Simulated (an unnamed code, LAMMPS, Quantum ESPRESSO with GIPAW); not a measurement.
# Reading the 29Si spectrum of a model silicate glass

The model is a silicate glass of 27 atoms, Si6K6O15, relaxed by DFT. Its 29Si parameters were calculated by GIPAW (PBE, shifts against TMS).

Simulated spectrum: 29Si MAS at 30 kHz, 18.8 T (159.2 MHz), lines broadened by 4 ppm; rigid lattice, with dipolar and J couplings left out.

δ (ppm), intensity and a bar:
```
      135       0.00 
      122       0.00 
      109       0.00 
       97       0.00 
       84       0.00 
       72       0.00 
       59       0.00 
       47       0.00 
       34       0.00 
       22       0.00 
        9       0.00 
       -3       0.00 
      -16       0.00 
      -28       0.00 
      -41       0.00 
      -53       0.00 
      -66       0.00 
      -78       0.02 #
      -84       0.52 ###############
      -91       0.60 ##################
      -94       1.00 ##############################
     -100       0.65 ####################
     -103       0.53 ################
     -116       0.00 
     -128       0.00 
     -141       0.00 
     -153       0.00 
     -166       0.00 
     -178       0.00 
     -191       0.00 
     -203       0.00 
     -216       0.00 
     -229       0.00 
     -242       0.00 
     -254       0.00 
     -267       0.00 
     -279       0.00 
     -292       0.00 
     -304       0.00
```

Well-separated maxima, weaker and overlapping ones left out (ppm: height): -84: 0.52, -94: 1.00, -100: 0.65. Spinning sidebands lie 188 ppm apart.

| line | δ_iso (ppm) | span on the shift scale (ppm) |
| --- | --- | --- |
| 1 | -84.1 | 153.4 |
| 2 | -90.0 | 99.0 |
| 3 | -94.1 | 98.3 |
| 4 | -95.0 | 35.3 |
| 5 | -99.4 | 98.2 |
| 6 | -102.7 | 117.8 |

**Question.** What surrounds the Si atoms behind each line?

In the model: Q2: line 1; Q3: lines 2, 3, 5, 6; Q4: line 4. Some classes lie closer than the error of the calculation, or overlap, so these parameters alone don't settle every line.

| atom | surroundings | further | mean bond (Å) | bridge angle (°) | δ_iso (ppm) |
| --- | --- | --- | --- | --- | --- |
| Si1 | Q2 | next 2 Si | 1.663 | 130 | -84.1 |
| Si2 | Q3 | next 3 Si | 1.641 | 138 | -90.0 |
| Si6 | Q3 | next 3 Si | 1.656 | 143 | -94.1 |
| Si5 | Q4 | next 4 Si | 1.652 | 137 | -95.0 |
| Si3 | Q3 | next 3 Si | 1.657 | 154 | -99.4 |
| Si4 | Q3 | next 3 Si | 1.668 | 155 | -102.7 |

The mean 29Si shift doesn't fall clearly at every step from Q2 to Q4 here (-12.4 and +1.5 ppm per bridge), as the usual order would have it; the classes hold few atoms. The shares of structural units belong to this one small cell, cooled at 20 K/ps, and are not those of a real glass. The k mesh (2×2×2, shifted) is coarse and was not converged for this cell. The reference line of 29Si has a scatter of 1.4 ppm.

Wall times in the study that this comes from, which may hold more runs than are used here (PBE, K2Si2O5, 27 atoms, k-mesh 2×2×2, cutoff 50 Ry), all on 8 MPI ranks of Arm Neoverse V1, shared host:

| program | run | wall time |
| --- | --- | --- |
| Quantum ESPRESSO | SCF | 2 min |
| Quantum ESPRESSO's gipaw.x | NMR shieldings | 22 min |

Each time is that of one step. Some steps read the files of earlier runs, which need not all be listed here.

[Logs are printed without paths, hosts, clocks, repeated set-up lines and the standing remarks that a program may print on its own settings, such as how far it seeks lower states.]

[Hosts, paths, dates, database ids (printed as entryN), source tags and the programs' standing remarks are cut or masked in the printed files.]

[Where a shifted k mesh is named, it is that of the shielding runs; field gradients and relaxations by the unnamed code can have run on the unshifted mesh.]

[This study's Quantum ESPRESSO runs used a patched development version (8.0dev).]
